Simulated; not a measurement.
Records of electronic-structure calculations.

## 1T-HfTe2 monolayer in a perpendicular field

The cell holds 3 atoms: 2 Te and 1 Hf. Cell: a = 3.905 Å, b = 3.905 Å, c = 21.589 Å, α = 90.0°, β = 90.0°, γ = 120.0°. Vacuum lies along c.

- method: plane-wave DFT, PBE-D3(BJ), built-in PAW (and 3 further levels or steps)
- program: unnamed code
- settings of one run: cutoff 420 eV, 12×12×1 k-mesh, smearing width 0.02585 eV, 1 layers, stack 1T-HfTe2 monolayer
- cost: 13 runs, 2.5 min in all on 4 threads of Intel Xeon Platinum 8559C (Emerald Rapids), shared host (the runs of this entry)
- notes: The program’s warnings: xc potential rough in thin density. There is no gap over 0.03 eV, with or without the field. The main runs have no spin polarisation; a magnetic state could lie lower and would change these results. The field series itself is without spin-orbit coupling.
- gap without field: none
- work function, upper face: 4.68 eV
- equivalent conductor thickness, atoms held: 6.12 Å
- equivalent conductor thickness, atoms relaxed: 6.16 Å

The induced dipole equals that of a perfect conductor 6.12 Å thick, while the outer atoms lie 3.59 Å apart. Letting the atoms follow the field adds 0.04 Å to the equivalent conductor thickness: the ionic part of the response.

[Hosts, paths, dates, database ids (printed as entryN), source tags and the programs' standing remarks are cut or masked in the printed files.]

[Maps of the electrostatic potential energy from the program leave out the sawtooth potential of an applied field or a dipole correction, so their vacuum need not be flat; planar profiles and work functions include it.]
